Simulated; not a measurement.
# 2H-TiBr2 monolayer in a perpendicular field, part 3 of 4

Aim: how the 2H-TiBr2 monolayer screens a field along its normal, and what the field does to its bands. A positive field points along +c.

Plane-wave DFT, PBE-D4, built-in PAW (the session's first sound run).

So far, gap along the path (eV): step 3 (atoms held, field 0) 0.800; step 5 (field -0.03 V/Å) 0.800; step 6 (field 0.15 V/Å) 0.799; step 7 (field 0.25 V/Å) 0.798; step 8 (field -0.25 V/Å) 0.798.

### 9. Response, atoms held

This step: plane-wave DFT, PBE-D4, built-in PAW; response to a field along the normal, atoms held.

The dipoles give the slope, and the difference of two potentials shows where the field is screened.

This step gave:

```
equivalent conductor thickness p/(ε₀AE) : 5.196 Å
distance between the outer atoms        : 3.378 Å
```

The dipole of the cell by applied field:

| applied field (V/Å) | dipole of the cell (e·Å) |
| --- | --- |
| -0.250 | -0.0734 |
| -0.030 | -0.00880 |
| 0.000 | -2.2e-7 |
| 0.030 | 0.00880 |
| 0.150 | 0.0440 |
| 0.250 | 0.0734 |

Local field over the applied field, running mean. From the potentials at -0.03 and 0.03 V/Å; running mean over 2.5 Å. Local field over applied field against z:

z (Å), local field over applied field and a bar from the least value:
```
     4.01      0.999 ##############################
     4.31      0.999 ##############################
     4.75      0.998 ##############################
     5.05      0.996 ##############################
     5.49      0.989 ##############################
     5.79      0.981 #############################
     6.24      0.953 ############################
     6.53      0.917 ###########################
     6.83      0.861 #########################
     7.27      0.739 #####################
     7.57      0.641 ##################
     8.02      0.484 #############
     8.31      0.379 #########
     8.76      0.241 ####
     9.06      0.177 ##
     9.35      0.135 #
     9.80      0.112 
    10.10      0.110 
    10.54      0.109 
    10.84      0.109 
    11.28      0.110 
    11.58      0.112 
    12.03      0.135 #
    12.32      0.177 ##
    12.62      0.241 ####
    13.06      0.379 #########
    13.36      0.484 #############
    13.81      0.641 ##################
    14.10      0.739 #####################
    14.55      0.861 #########################
    14.85      0.917 ###########################
    15.14      0.953 ############################
    15.59      0.981 #############################
    15.89      0.989 ##############################
    16.33      0.996 ##############################
    16.63      0.998 ##############################
    17.07      0.999 ##############################
    17.37      0.999 ##############################
```

Electrons, planar mean, per unit field. Table of induced electron density by z:

z (Å), induced electron density (e/Å³ per V/Å) and a bar from the least value:
```
      4.5    0.00001 ###############
      5.0    0.00002 ###############
      5.5    0.00005 ###############
      6.0    0.00014 ###############
      6.5    0.00038 ################
      7.0    0.00100 ###################
      7.5    0.00234 #########################
      8.0    0.00363 ##############################
      8.5    0.00198 #######################
      9.0    0.00108 ###################
      9.5   -0.00007 ##############
     10.0   -0.00126 #########
     10.5    0.00005 ###############
     11.0    0.00013 ###############
     11.5    0.00128 ####################
     12.0   -0.00038 #############
     12.5   -0.00115 ##########
     13.0   -0.00256 ####
     13.5   -0.00349 
     14.0   -0.00195 #######
     14.5   -0.00080 ###########
     15.0   -0.00029 #############
     15.5   -0.00011 ##############
     16.0   -0.00004 ###############
     16.5   -0.00001 ###############
     17.0    0.00000 ###############
```

The smaller of the gaps on the path and on the k-mesh, counted as 0 under 0.03 eV. Table of gap by applied field:

| applied field (V/Å) | gap (eV) |
| --- | --- |
| -0.250 | 0.798 |
| -0.030 | 0.800 |
| 0.000 | 0.800 |
| 0.030 | 0.800 |
| 0.150 | 0.799 |
| 0.250 | 0.798 |

By hand: between -0.03 and 0.03 V/Å the dipole changes by 0.01760 e·Å, a slope of 0.2933 e·Å²/V. A perfect conductor of thickness t has p = ε₀AEt, so t = 180.95 × 0.2933 / 10.215 = 5.20 Å (e/ε₀ = 180.95 V·Å, A in Å²).

The induced dipole is that of a conductor 5.20 Å thick.

### 10. Field on, atoms free, field 0.1 V/Å

This step: plane-wave DFT, PBE-D4, built-in PAW.

Now the atoms may follow the field. A weak field makes forces of meV/Å to tens of meV/Å, so the force tolerance is set well below the usual one.

The input, input.yaml:

```yaml
crystal:
  lattice:
    - [3.4344772984, 0.0, 0.0]
    - [-1.7172386492, 2.9743445892, 0.0]
    - [0.0, 0.0, 21.3784787909]
  atoms:
    - { symbol: Br, position: [0.3333333333, 0.6666666667, 0.4209841162] }
    - { symbol: Ti, position: [0.0, 0.0, 0.5] }
    - { symbol: Br, position: [0.3333333333, 0.6666666667, 0.5790158838] }
kpoints:
  mp_grid: { grid: [12, 12, 1] }
hamiltonian:
  xc: pbe
  dispersion: d4
scf:
  occupations: { method: fermi_dirac, width: 0.02585 }
  convergence: { dr2_threshold: 1.0e-10 }
efield:
  axis: 3
  dipole_correction: true
  ramp_position: 0.97
  ramp_width: 0.06
  amplitude: 0.1
relax:
  f_tol: 0.001
  max_steps: 60
output:
  write_potential: true
  write_density: true
  volumetric_format: npy
```

Command:

```
$ dft run input.yaml --threads 4 --pin off --max-ram 6144MiB --backend cpu --events-out ev --progress --plain --runs-dir out
```

Numbers of over 12 decimals in the logs are rounded to 6 here.

Output:

```text
[...]
Crystal: 3 atoms, lattice volume = 218.388 Å³
Basis set: ecut = 420 eV, 4247 PW (Γ), exchange–correlation on 48×48×288 points (8 copies of the dense FFT grid, shifted against one another)
Bands: 17, of which v1, the nominal top of the filled ones, is band 13 counted from 1 (12 counted from 0)
Symmetry: 6 space group operations
k-points: 19 of 144 (time reversal used)
[...]
SCF iter   1: F=—  HF=-8070.438605 eV  |F-HF|=—  |Δ(HF+E_count)|=         —  Δρ=1.48e-2  dr2=1.84e0  ethr=3.10e-3  p=0.031 e·Å  D=2.59e-2 V/Å  ΔV_dip=-0.55 eV  dr2_dipole=7.87e-5  V_vac-E_F(+/−)=5.94/4.57 eV  ⟨swp⟩=10.4  Hψ=2367  notcnv=0
[...]
SCF iter  12: F=-8070.063366 eV  HF=-8070.063366 eV  |F-HF|=5.46e-12  |Δ(HF+E_count)|=  8.82e-11  Δρ=7.90e-8  dr2=3.05e-11  ethr=1.00e-12  p=0.029 e·Å  D=2.43e-2 V/Å  ΔV_dip=-0.52 eV  dr2_dipole=2.14e-15  V_vac-E_F(+/−)=4.15/2.74 eV  ⟨swp⟩=8.0  Hψ=1881  notcnv=0
SCF 1 converged in 12 iterations: F = -8070.063366 eV  dr2 = 3.05e-11
[...]
relax step   1: F+E_penalty+E_count = -8070.06336620 eV  Δ(F+E_penalty+E_count) = +0.000e0 eV  max|allowed force component| = 1.761e-2 eV/Å  Δτ_max = 0.0000 Å  (12 SCF iters, accepted)
[...]
SCF iter   8: F=-8070.063375 eV  HF=-8070.063375 eV  |F-HF|=7.28e-12  |Δ(HF+E_count)|=  3.64e-12  Δρ=9.52e-8  dr2=1.21e-11  ethr=1.00e-12  p=0.030 e·Å  D=2.46e-2 V/Å  ΔV_dip=-0.52 eV  dr2_dipole=1.48e-14  V_vac-E_F(+/−)=4.15/2.75 eV  ⟨swp⟩=6.7  Hψ=2037  notcnv=0
SCF 2 converged in 8 iterations: F = -8070.063375 eV  dr2 = 1.21e-11
relax step   2: F+E_penalty+E_count = -8070.06337532 eV  Δ(F+E_penalty+E_count) = -9.114e-6 eV  max|allowed force component| = 6.976e-3 eV/Å  Δτ_max = 0.0011 Å  (8 SCF iters, accepted)
SCF iter   1: F=—  HF=-8070.063350 eV  |F-HF|=—  |Δ(HF+E_count)|=         —  Δρ=1.89e-5  dr2=8.23e-7  ethr=3.16e-8  p=0.030 e·Å  D=2.46e-2 V/Å  ΔV_dip=-0.52 eV  dr2_dipole=1.68e-7  V_vac-E_F(+/−)=4.15/2.75 eV  ⟨swp⟩=2.2  Hψ=763  notcnv=0
[...]
SCF iter   7: F=-8070.063377 eV  HF=-8070.063377 eV  |F-HF|=2.00e-11  |Δ(HF+E_count)|=  1.22e-10  Δρ=1.15e-7  dr2=3.48e-11  ethr=1.00e-12  p=0.030 e·Å  D=2.45e-2 V/Å  ΔV_dip=-0.52 eV  dr2_dipole=3.60e-15  V_vac-E_F(+/−)=4.15/2.75 eV  ⟨swp⟩=8.0  Hψ=1890  notcnv=0
SCF 3 converged in 7 iterations: F = -8070.063377 eV  dr2 = 3.48e-11
relax step   3: F+E_penalty+E_count = -8070.06337704 eV  Δ(F+E_penalty+E_count) = -1.720e-6 eV  max|allowed force component| = 5.311e-5 eV/Å  Δτ_max = 0.0003 Å  (7 SCF iters, accepted)
[...]
the band table was solved once a step of the walk had ended and its energy, with any forces and stress, was formed, with the checks that follow a solve (2148 applications of the Hamiltonian). They found nothing against the state; the energy, forces and stress were not computed again (output.eigenvalues in the input reference)
SCF converged after 7 iterations
Free energy (F): -8070.063377 eV
[...]
Internal energy: -8070.063377 eV  (E = F + TS)
E sigma→0 (E₀):  -8070.063377 eV
Fermi energy:    0.448186 eV
Dipole field:    D = 0.024485 V/Å  (p = 0.029551 e·Å, saw-weighted, corrected)
Work function:   not extracted (applied field tilts the vacuum); planar V_es + V_field profile in the machine report
[...]
--- Forces (eV/Å), atoms counted from 1 ---
  atom   1  Br    -0.00000000     0.00000000     0.00005464
  atom   2  Ti     0.00000000    -0.00000000    -0.00000133
  atom   3  Br     0.00000000     0.00000000    -0.00004872
  max |Σ_I F_I| component: 4.59e-6 eV/Å
--- Band table (eV; the first three rows and the last of 19) ---
  k-point 0: bands = [... 9 lower, -3.3123, -2.8961, -2.8961, -0.2093, 1.0749, 1.0749, 1.2161, 1.2161]
  k-point 1: bands = [... 9 lower, -3.3275, -3.1662, -3.0028, -0.2224, 0.9945, 1.0736, 1.1753, 1.3044]
  k-point 2: bands = [... 9 lower, -3.7763, -3.3747, -3.2668, -0.3153, 0.9222, 1.0962, 1.1898, 1.5118]
  k-point 18: bands = [... 9 lower, -5.4006, -5.2701, -3.9826, 0.0661, 1.0955, 1.6015, 1.8715, 2.2786]
--- Relaxed structure (3 steps of the walk, 3 accepted, 0 SCFs on fresh bases) ---
  F+E_penalty+E_count = -8070.06337704 eV   max|allowed force component| = 5.311e-5 eV/Å
  atoms:
    - { symbol: Br, position: [0.333333, 0.666667, 0.420968] }
    - { symbol: Ti, position: [0, -2.8783559898885975e-17, 0.500038] }
    - { symbol: Br, position: [0.333333, 0.666667, 0.578994] }
```

It took 5.6 s on 4 threads of Arm Neoverse V1, shared host; peak memory 0.45 GiB.

No atom moved by 0.005 Å in the relaxation.

Numbers from this step:

```yaml
dipole_along_the_normal: 0.02955 e·Å
```

The relaxation took 3 steps and lowered the energy by 1.1e-5 eV; the largest force on the free atoms ends at 5.3e-5 eV/Å.

The dipole is 0.0296 e·Å, and the gap on the mesh 0.824 eV.

### 11. Field on, atoms free, field -0.1 V/Å

The opposite sign, again from the field-free geometry; the difference of the two cancels what relaxes without a field.

input.yaml, as its differences from that of step 10:

```diff
@@ -22,3 +22,3 @@
   ramp_width: 0.06
-  amplitude: 0.1
+  amplitude: -0.1
 relax:
```

Output:

```text
[...]
Crystal: 3 atoms, lattice volume = 218.388 Å³
Basis set: ecut = 420 eV, 4247 PW (Γ), exchange–correlation on 48×48×288 points (8 copies of the dense FFT grid, shifted against one another)
Bands: 17, of which v1, the nominal top of the filled ones, is band 13 counted from 1 (12 counted from 0)
Symmetry: 6 space group operations
k-points: 19 of 144 (time reversal used)
[...]
k-point 18: bands = [... 9 lower, -5.4006, -5.2701, -3.9826, 0.0661, 1.0955, 1.6015, 1.8715, 2.2786]
--- Relaxed structure (3 steps of the walk, 3 accepted, 0 SCFs on fresh bases) ---
  F+E_penalty+E_count = -8070.06337704 eV   max|allowed force component| = 5.311e-5 eV/Å
  atoms:
    - { symbol: Br, position: [0.333333, 0.666667, 0.421006] }
    - { symbol: Ti, position: [0, -2.8783559898885975e-17, 0.499962] }
    - { symbol: Br, position: [0.333333, 0.666667, 0.579032] }
[key lines of the parts left out:]
SCF converged after 7 iterations
Free energy (F): -8070.063377 eV
Fermi energy:    0.448186 eV
Dipole field:    D = -0.024485 V/Å  (p = -0.029551 e·Å, saw-weighted, corrected)
```

Wall time 5.7 s (4 threads); peak memory 0.45 GiB; 21 s of CPU time.

Hardly anything moved in the relaxation; the energy changed by under 0.2 meV an atom.

Numbers from this step:

- dipole along the normal: -0.02955 e·Å

The relaxation took 3 steps and lowered the energy by 1.1e-5 eV; the largest force on the free atoms ends at 5.3e-5 eV/Å.

The dipole is -0.0296 e·Å, and the gap on the mesh 0.824 eV.

### 12. Response, atoms relaxed

This step: plane-wave DFT, PBE-D4, built-in PAW; response to a field along the normal, atoms relaxed.

The same analysis on the two relaxed runs holds the ionic part too; their mesh is coarser, so small differences from the held value can come from that.

This step gave:

```
equivalent conductor thickness p/(ε₀AE) : 5.235 Å
```

Table of dipole of the cell by applied field:

| applied field (V/Å) | dipole of the cell (e·Å) |
| --- | --- |
| -0.1000 | -0.0296 |
| 0.1000 | 0.0296 |

Local field over the applied field, running mean. From the potentials at -0.1 and 0.1 V/Å; running mean over 2.5 Å. Table of local field over applied field by z:

| z (Å) | local field over applied field |
| --- | --- |
| 4.5 | 0.999 |
| 5.0 | 0.996 |
| 5.5 | 0.989 |
| 6.0 | 0.969 |
| 6.5 | 0.917 |
| 7.0 | 0.792 |
| 7.5 | 0.650 |
| 8.0 | 0.521 |
| 8.5 | 0.375 |
| 9.0 | 0.225 |
| 9.5 | 0.137 |
| 10.0 | 0.0679 |
| 10.5 | 0.00722 |
| 11.0 | 0.0170 |
| 11.5 | 0.0876 |
| 12.0 | 0.148 |
| 12.5 | 0.259 |
| 13.0 | 0.413 |
| 13.5 | 0.553 |
| 14.0 | 0.681 |
| 14.5 | 0.831 |
| 15.0 | 0.935 |
| 15.5 | 0.976 |
| 16.0 | 0.991 |
| 16.5 | 0.997 |
| 17.0 | 0.999 |

Electrons, planar mean, per unit field. The induced electron density by z:

z (Å), induced electron density (e/Å³ per V/Å) and a bar from the least value:
```
      4.5     0.0000 ############
      5.0     0.0000 ############
      5.5     0.0000 ############
      6.0     0.0001 #############
      6.5     0.0004 #############
      7.0     0.0011 ##############
      7.5     0.0027 ################
      8.0     0.0050 ##################
      8.5     0.0032 ################
      9.0     0.0009 #############
      9.5    -0.0024 #########
     10.0    -0.0102 
     10.5    -0.0102 
     11.0     0.0146 ##############################
     11.5     0.0074 #####################
     12.0     0.0011 ##############
     12.5    -0.0011 ###########
     13.0    -0.0043 #######
     13.5    -0.0045 #######
     14.0    -0.0022 ##########
     14.5    -0.0008 ###########
     15.0    -0.0003 ############
     15.5    -0.0001 ############
     16.0     0.0000 ############
     16.5     0.0000 ############
     17.0     0.0000 ############
```

The induced dipole is that of a conductor 5.23 Å thick.

### 13. With spin-orbit coupling, k-mesh 12×12×1

This step: plane-wave DFT, PBE, fully relativistic PAW with spin-orbit coupling.

Heavy atoms split their bands by spin-orbit coupling, so this run uses fully relativistic files and two-component states.

input.yaml, the sections that differ from step 11:

```yaml
kpoints:
  mp_grid: { grid: [12, 12, 1] }
  band_path: { path: [[0, 0, 0], [0.12, 0, 0]], npoints: 24 }
hamiltonian:
  xc: pbe
  pseudopotentials: { kind: paw_fr }
magnetization:
  noncollinear: true
  spin_orbit: true
scf:
  occupations: { method: fermi_dirac, width: 0.02585 }
  convergence: { dr2_threshold: 1.0e-09 }
efield:
  axis: 3
  dipole_correction: true
  ramp_position: 0.97
  ramp_width: 0.06
  amplitude: 0
# crystal, output: as in step 11
# relax: removed
```

Output:

```text
[...]
non-collinear run that drives no moment, with spin-orbit: no starting moment large enough to seed its density (crystal.atoms[].spin), no starting occupations that ask for one, no magnetisation constraint and no magnetic field, so the semilocal B_xc is pinned to zero
Crystal: 3 atoms, lattice volume = 218.388 Å³
Basis set: ecut = 420 eV, 4247 PW (Γ)
Bands: 34, of which v1, the nominal top of the filled ones, is band 26 counted from 1 (25 counted from 0)
Symmetry: 6 space group operations + 6 with time reversal
k-points: 19 of 144 (time reversal used)
Projection manifold: j_resolved (fully-relativistic pseudo-atomic orbitals)
[...]
SCF iter   1: F=—  HF=-8070.576890 eV  |F-HF|=—  |Δ(HF+E_count)|=         —  Δρ=1.49e-2  dr2=1.85e0  dr2_m=0.00e0 (ungated)  ethr=3.10e-3  |M|=0.00e0 ∫|m|=0.00e0 μB  |m|>n=0.0e0 m-floor=0.0e0 τ_xc=0.0e0  β_m=0.30  p=0.000 e·Å  D=2.85e-14 V/Å  ΔV_dip=-0.00 eV  dr2_dipole=1.17e-7  V_vac-E_F(+/−)=5.28/5.28 eV  ⟨swp⟩=13.4  Hψ=4228  notcnv=0
[...]
SCF iter  11: F=-8070.197719 eV  HF=-8070.197719 eV  |F-HF|=5.82e-11  |Δ(HF+E_count)|=  2.26e-10  Δρ=1.83e-7  dr2=8.61e-11  dr2_m=0.00e0 (ungated)  ethr=3.85e-12  |M|=0.00e0 ∫|m|=0.00e0 μB  |m|>n=0.0e0 m-floor=0.0e0 τ_xc=0.0e0  p=-0.000 e·Å  D=-4.22e-7 V/Å  ΔV_dip=0.00 eV  dr2_dipole=1.20e-12  V_vac-E_F(+/−)=3.46/3.46 eV  ⟨swp⟩=7.7  Hψ=2127  notcnv=0
SCF 1 converged in 11 iterations: F = -8070.197719 eV  dr2 = 8.61e-11
[...]
SCF converged after 11 iterations
Magnetization: |M| = 0.0000 μB,  M = (+0.0000, +0.0000, +0.0000) μB
Absolute magnetization: 0.0000 μB (∫|m|)
  site 0: m = (+0.0000, +0.0000, +0.0000) μB, |m| = 0.0000 μB  (R = 1.07 Å)
  site 1: m = (+0.0000, +0.0000, +0.0000) μB, |m| = 0.0000 μB  (R = 1.07 Å)
  site 2: m = (+0.0000, +0.0000, +0.0000) μB, |m| = 0.0000 μB  (R = 1.07 Å)
Free energy (F): -8070.197719 eV
[...]
Internal energy: -8070.197719 eV  (E = F + TS)
E sigma→0 (E₀):  -8070.197719 eV
Entropy (-TS):   -0.000000 eV (-0.000 meV/atom)
Fermi energy:    0.458337 eV
Dipole field:    D = 0.000001 V/Å  (p = 0.000001 e·Å, saw-weighted, corrected)
Work function:   Φ+ = 3.4630 eV   Φ− = 3.4630 eV
[...]
--- Band table (eV; the first three rows and the last of 19) ---
  k-point 0: bands = [... 22 lower, -2.7226, -2.7226, -0.2039, -0.2039, 1.0413, 1.0413, 1.1177, 1.1177, ... 4 higher]
  k-point 1: bands = [... 22 lower, -2.8976, -2.8976, -0.2174, -0.2174, 0.9886, 0.9886, 1.0880, 1.0880, ... 4 higher]
  k-point 2: bands = [... 22 lower, -3.2256, -3.2256, -0.3109, -0.3109, 0.9250, 0.9250, 1.1004, 1.1004, ... 4 higher]
  k-point 18: bands = [... 22 lower, -3.9712, -3.9671, 0.0417, 0.0989, 1.0916, 1.1074, 1.5866, 1.6231, ... 4 higher]
```

It took 24 s on 4 threads; peak memory 1.1 GiB; 94 s of CPU time.

Numbers from this step:

| Property | Result |
| --- | --- |
| dipole along the normal | 1.19e-6 e·Å |
| gap along the path | 1.151 eV |
| smallest direct gap along the path | 1.191 eV |
| gap, the smaller of path and mesh | 0.7877 eV |

Electronic bands along the path, in eV, zero at the Fermi level of the run, which the smearing sets inside the gap:

| point | band 23 | band 24 | band 25 | band 26 | band 27 | band 28 | band 29 | band 30 |
| --- | --- | --- | --- | --- | --- | --- | --- | --- |
| Γ | -3.18 | -3.18 | -0.66 | -0.66 | 0.58 | 0.58 | 0.66 | 0.66 |
| halfway | -3.28 | -3.28 | -0.67 | -0.67 | 0.56 | 0.56 | 0.64 | 0.64 |
| end | -3.50 | -3.50 | -0.70 | -0.70 | 0.49 | 0.49 | 0.63 | 0.63 |

The gap is 0.79 eV. The band edges sampled here don't span that gap, so no ionisation energy or affinity is read off.

### 14. Spin splitting near the zone centre, field 0

This step: plane-wave DFT, PBE, fully relativistic PAW with spin-orbit coupling; spin splitting near the zone centre.

Levels that meet at the zone centre are followed outwards; a split that grows in proportion to k gives the Rashba parameter as ΔE/2k.

Numbers from this step:

```
largest split over 2k that stays linear in k : 0 eV Å
```

Groups of levels that meet at the zone centre and whose split, tested at two k, grows in proportion to k or stays under 1 meV; groups that fail this test are left out. Spin splitting, by row:

| level at the first point (eV from the Fermi level) | states | split at k = 0.032 1/A (eV) | split over 2k (eV Å) |
| --- | --- | --- | --- |
| -0.6623 | 2 | 0 | 0 |
| 0.583 | 2 | 0 | 0 |
| 0.6594 | 2 | 0 | 0 |
| 0.7205 | 2 | 0 | 0 |
| 0.8043 | 2 | 0 | 0 |

### 15. With spin-orbit coupling, k-mesh 12×12×1, field 0.3 V/Å

This step: plane-wave DFT, PBE, fully relativistic PAW with spin-orbit coupling.

The same in a field along the normal.

input.yaml, as its differences from that of step 13:

```diff
@@ -26,3 +26,3 @@
   ramp_width: 0.06
-  amplitude: 0
+  amplitude: 0.3
 output:
```

Output:

```text
[...]
Crystal: 3 atoms, lattice volume = 218.388 Å³
Basis set: ecut = 420 eV, 4247 PW (Γ)
Bands: 34, of which v1, the nominal top of the filled ones, is band 26 counted from 1 (25 counted from 0)
Symmetry: 6 space group operations + 6 with time reversal
k-points: 19 of 144 (time reversal used)
[...]
k-point 1: bands = [... 22 lower, -2.8985, -2.8962, -0.2232, -0.2221, 0.9804, 0.9835, 1.0826, 1.0829, ... 4 higher]
  k-point 2: bands = [... 22 lower, -3.2209, -3.2092, -0.3162, -0.3150, 0.9151, 0.9185, 1.0955, 1.0958, ... 4 higher]
  k-point 18: bands = [... 22 lower, -3.9730, -3.9689, 0.0370, 0.0941, 1.0870, 1.1028, 1.5816, 1.6181, ... 4 higher]
[key lines of the parts left out:]
SCF converged after 12 iterations
Magnetization: |M| = 0.0000 μB,  M = (+0.0000, +0.0000, +0.0000) μB
Free energy (F): -8070.210931 eV
Fermi energy:    0.452284 eV
Dipole field:    D = 0.073019 V/Å  (p = 0.088126 e·Å, saw-weighted, corrected)
```

Run time: 25 s. Hardware: 4 threads; peak memory 1.1 GiB; 98 s of CPU time.

Numbers from this step:

```
dipole along the normal            : 0.08813 e·Å
gap along the path                 : 1.147 eV
smallest direct gap along the path : 1.186 eV
gap, the smaller of path and mesh  : 0.7851 eV
```

The dipole is 0.0881 e·Å, and the gap 0.785 eV.

### 16. Spin splitting near the zone centre, field 0.3 V/Å

This step: plane-wave DFT, PBE, fully relativistic PAW with spin-orbit coupling; spin splitting near the zone centre.

(Continued in part 4 of 4.)

[Logs are printed without paths, hosts, clocks, repeated set-up lines and the standing remarks that a program may print on its own settings, such as how far it seeks lower states.]

[Hosts, paths, dates, database ids (printed as entryN), source tags and the programs' standing remarks are cut or masked in the printed files.]

[Maps of the electrostatic potential energy from the program leave out the sawtooth potential of an applied field or a dipole correction, so their vacuum need not be flat; planar profiles and work functions include it.]
